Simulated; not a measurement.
# La on Au(100): change of the work function, part 5 of 5

Aim: the work function of Au(100) at several coverages of La (hollow site), and the dipole that each adsorbate carries.

Plane-wave DFT, LDA, built-in PAW.

So far, work function, upper face (eV): step 2 (the clean slab) 5.42; step 4 (the covered slab, coverage 0.5 ML) 2.94; step 6 (the slab at 0.25 ML, atoms frozen) 2.25; step 7 (the substrate of the 0.25 ML cell alone) 5.47; step 8 (the adsorbate layer of the 0.25 ML cell alone) 3.17.

**11. A changed input: scf.mixing.algorithm = "broyden" and scf.mixing.beta = 0.1**

System of this step: Au(100). The cell holds 4 atoms: 4 Au. Its edges and angles: a = 2.885 Å, b = 2.885 Å, c = 24.120 Å, α = 90.0°, β = 90.0°, γ = 90.0°. Vacuum lies along c.

Another changed input: it repeats the earlier run at 0 ML with scf.mixing.algorithm to broyden and scf.mixing.beta to 0.1.

input.yaml reads:

```yaml
crystal:
  lattice:
    - [2.8849956672, 0.0, 0.0]
    - [0.0, 2.8849956672, 0.0]
    - [0.0, 0.0, 24.12]
  atoms:
    - { symbol: Au, position: [0.5, 0.5, 0.3731343284] }
    - { symbol: Au, position: [0.0, 0.0, 0.4577114428] }
    - { symbol: Au, position: [0.5, 0.5, 0.5422885572] }
    - { symbol: Au, position: [0.0, 0.0, 0.6268656716] }
kpoints:
  mp_grid: { grid: [10, 10, 1] }
hamiltonian:
  xc: lda
scf:
  occupations: { method: fermi_dirac, width: 0.1 }
  convergence: { dr2_threshold: 1.0e-08 }
  mixing: { algorithm: broyden, beta: 0.1 }
efield:
  axis: 3
  dipole_correction: true
  ramp_position: 0.97
  ramp_width: 0.06
relax:
  f_tol: 0.02
  max_steps: 60
  constraints: [{ sites: [0, 1] }]
output:
  write_potential: true
  write_density: true
  volumetric_format: npy
```

Command:

```
$ dft run input.yaml --threads 4 --pin off --max-ram 12288MiB --backend cpu --events-out ev --progress --plain --runs-dir out
```

Numbers of over 12 decimals in the logs are rounded to 6 here.

The log of the run:

```text
[...]
Crystal: 4 atoms, lattice volume = 200.756 Å³
Basis set: ecut = 420 eV, 3901 PW (Γ)
Bands: 46, of which v1, the nominal top of the filled ones, is band 38 counted from 1 (37 counted from 0)
Symmetry: 8 space group operations
k-points: 21 of 100
[...]
SCF iter   1: F=—  HF=-51458.360975 eV  |F-HF|=—  |Δ(HF+E_count)|=         —  Δρ=6.01e-3  dr2=2.71e-1  ethr=1.77e-3  p=0.000 e·Å  D=3.85e-13 V/Å  ΔV_dip=-0.00 eV  dr2_dipole=8.52e-8  V_vac-E_F(+/−)=5.08/5.08 eV  ⟨swp⟩=8.9  Hψ=4422  notcnv=0  defer=7
[...]
SCF iter  13: F=-51458.333634 eV  HF=-51458.333634 eV  |F-HF|=1.83e-8  |Δ(HF+E_count)|=   8.18e-8  Δρ=1.65e-6  dr2=3.81e-9  ethr=1.32e-11  p=0.000 e·Å  D=8.03e-9 V/Å  ΔV_dip=-0.00 eV  dr2_dipole=2.66e-13  V_vac-E_F(+/−)=5.46/5.46 eV  ⟨swp⟩=8.9  Hψ=7256  notcnv=0
SCF 1 converged in 13 iterations: F = -51458.333634 eV  dr2 = 3.81e-9
[...]
relax step   1: F+E_penalty+E_count = -51458.33363358 eV  Δ(F+E_penalty+E_count) = +0.000e0 eV  max|allowed force component| = 3.725e-1 eV/Å  Δτ_max = 0.0000 Å  (13 SCF iters, accepted)
[...]
SCF iter  14: F=-51458.348924 eV  HF=-51458.348924 eV  |F-HF|=1.15e-9  |Δ(HF+E_count)|=   1.60e-8  Δρ=2.19e-6  dr2=9.34e-9  ethr=1.32e-11  p=0.003 e·Å  D=2.41e-3 V/Å  ΔV_dip=-0.06 eV  dr2_dipole=9.87e-11  V_vac-E_F(+/−)=5.40/5.46 eV  ⟨swp⟩=10.2  Hψ=6825  notcnv=0
SCF 2 converged in 14 iterations: F = -51458.348924 eV  dr2 = 9.34e-9
[...]
relax step   2: F+E_penalty+E_count = -51458.34892358 eV  Δ(F+E_penalty+E_count) = -1.529e-2 eV  max|allowed force component| = 2.700e-1 eV/Å  Δτ_max = 0.1946 Å  (14 SCF iters, accepted)
SCF iter   1: F=—  HF=-51458.357802 eV  |F-HF|=—  |Δ(HF+E_count)|=         —  Δρ=1.94e-3  dr2=6.37e-3  ethr=9.84e-5  p=0.003 e·Å  D=2.41e-3 V/Å  ΔV_dip=-0.06 eV  dr2_dipole=2.20e-7  V_vac-E_F(+/−)=5.41/5.46 eV  ⟨swp⟩=4.9  Hψ=3028  notcnv=0  defer=33
[...]
SCF iter  13: F=-51458.355930 eV  HF=-51458.355930 eV  |F-HF|=1.53e-9  |Δ(HF+E_count)|=   7.09e-9  Δρ=6.48e-7  dr2=3.32e-10  ethr=1.32e-11  p=0.002 e·Å  D=1.57e-3 V/Å  ΔV_dip=-0.04 eV  dr2_dipole=2.11e-12  V_vac-E_F(+/−)=5.42/5.46 eV  ⟨swp⟩=8.1  Hψ=6759  notcnv=0
SCF 3 converged in 13 iterations: F = -51458.355930 eV  dr2 = 3.32e-10
relax step   3: F+E_penalty+E_count = -51458.35592993 eV  Δ(F+E_penalty+E_count) = -7.006e-3 eV  max|allowed force component| = 3.993e-3 eV/Å  Δτ_max = 0.0625 Å  (13 SCF iters, accepted)
[...]
SCF converged after 13 iterations
Stability not checked: this state was not tested for a lower state beside it, because the mixer in use, unlike msr1, does not test its closes by its own steps (another_mixer; see scf.mixing.algorithm and scf.lower_state_search)
Free energy (F): -51458.355930 eV
[...]
Internal energy: -51458.314157 eV  (E = F + TS)
E sigma→0 (E₀):  -51458.335043 eV
Entropy (-TS):   -0.041773 eV (-10.443 meV/atom)
Fermi energy:    3.255393 eV
Dipole field:    D = 0.001568 V/Å  (p = 0.001740 e·Å, saw-weighted, corrected)
Work function:   Φ+ = 5.4203 eV   Φ− = 5.4581 eV
[...]
--- Forces (eV/Å), atoms counted from 1 ---
  atom   1  Au     0.00000000    -0.00000000     0.36679829
  atom   2  Au    -0.00000000     0.00000000    -0.36932212
  atom   3  Au     0.00000000     0.00000000     0.00399324
  atom   4  Au    -0.00000000     0.00000000    -0.00145762
  max |Σ_I F_I| component: 1.18e-5 eV/Å
--- Band table (eV; the first three rows and the last of 21) ---
  k-point 0: bands = [... 34 lower, 0.8521, 1.2990, 1.4404, 1.5610, 1.5610, 2.8324, 4.6720, 8.5017, ... 4 higher]
  k-point 1: bands = [... 34 lower, 1.0558, 1.1437, 1.3434, 1.3739, 1.6113, 3.2644, 5.2668, 8.6504, ... 4 higher]
  k-point 2: bands = [... 34 lower, 0.9226, 0.9631, 1.3661, 1.5791, 1.7037, 4.1552, 6.5345, 8.8957, ... 4 higher]
  k-point 20: bands = [... 34 lower, 2.0723, 2.1585, 5.3282, 5.3282, 7.8852, 7.8852, 8.2961, 8.3224, ... 4 higher]
--- Relaxed structure (3 steps of the walk, 3 accepted, 0 SCFs on fresh bases) ---
  F+E_penalty+E_count = -51458.35592993 eV   max|allowed force component| = 3.993e-3 eV/Å
  atoms:
    - { symbol: Au, position: [0.5, 0.5, 0.373134] }
    - { symbol: Au, position: [0.0, 0.0, 0.457711] }
    - { symbol: Au, position: [0.5, 0.5, 0.540250] }
    - { symbol: Au, position: [-8.90015893463346e-18, 0.0, 0.621386] }
```

The job ended after 9.8 s (4 threads of Intel Xeon 6975P-C (Granite Rapids), shared host; peak memory 0.58 GiB; 36 s of CPU time).

Step by step:

```
step  energy less that of the first step (eV)  largest force component (eV/Å)
   1                                   0.0000                          0.3725
   2                                  -0.0153                          0.2700
   3                                  -0.0223                          0.0040
```

Forces are held to the 8 operations that the run works with; a distortion that breaks them can't arise in this run.

The atoms that moved most (Å):

```
atom     dx     dy      dz  length
 Au4  0.000  0.000  -0.132   0.132
 Au3  0.000  0.000  -0.049   0.049
```

The relaxed structure:

```xyz
4
Lattice="2.8850 0.0000 0.0000 0.0000 2.8850 0.0000 0.0000 0.0000 24.1200" Properties=species:S:1:pos:R:3
Au    1.4425    1.4425    9.0000
Au    0.0000    0.0000   11.0400
Au    1.4425    1.4425   13.0308
Au    0.0000    0.0000   14.9878
```

Numbers from this step:

```
energy at zero smearing        : -51458.3350 eV
work function, upper face      : 5.420 eV
work function, lower face      : 5.458 eV
dipole along the normal        : 0.001740 e·Å
step between the vacuum levels : -0.03782 eV
```

```
                      quantity  this run  earlier run  difference
work function, upper face (eV)     5.420        5.420     -4.8e-6
work function, lower face (eV)     5.458        5.458      2.4e-5
 dipole along the normal (e·Å)  0.001740     0.001739      1.3e-6
```

Nothing in the table moves by 0.01 in its unit (for the dipole 0.5 % and 5e-5 e·Å). The run took 40 SCF cycles against 25.

**12. Summary of results**

```json
{"work function of the clean face": "5.42 eV", "work function at 0.25 ML": "2.25 eV", "work function at 0.5 ML": "2.94 eV", "dipole per adsorbate at 0.25 ML, positive end outwards": "2.83 D", "step of the potential from the moved charge at 0.25 ML, upper less lower side, atoms held": "-3.25 eV"}
```

**Reading.** La lowers the work function of Au(100) at the lowest coverage, by 3.17 eV: the adsorbate layer has its positive end outwards. The slab has 4 layers, at the tabulated experimental lattice constant, one starting site was run, and quantum-size effects of a slab this thin can reach one or two tenths of an eV. The main runs have no spin polarisation; a magnetic state could lie lower and would change these results.

[Logs are printed without paths, hosts, clocks, repeated set-up lines and the standing remarks that a program may print on its own settings, such as how far it seeks lower states.]

[Hosts, paths, dates, database ids (printed as entryN), source tags and the programs' standing remarks are cut or masked in the printed files.]

[Maps of the electrostatic potential energy from the program leave out the sawtooth potential of an applied field or a dipole correction, so their vacuum need not be flat; planar profiles and work functions include it.]
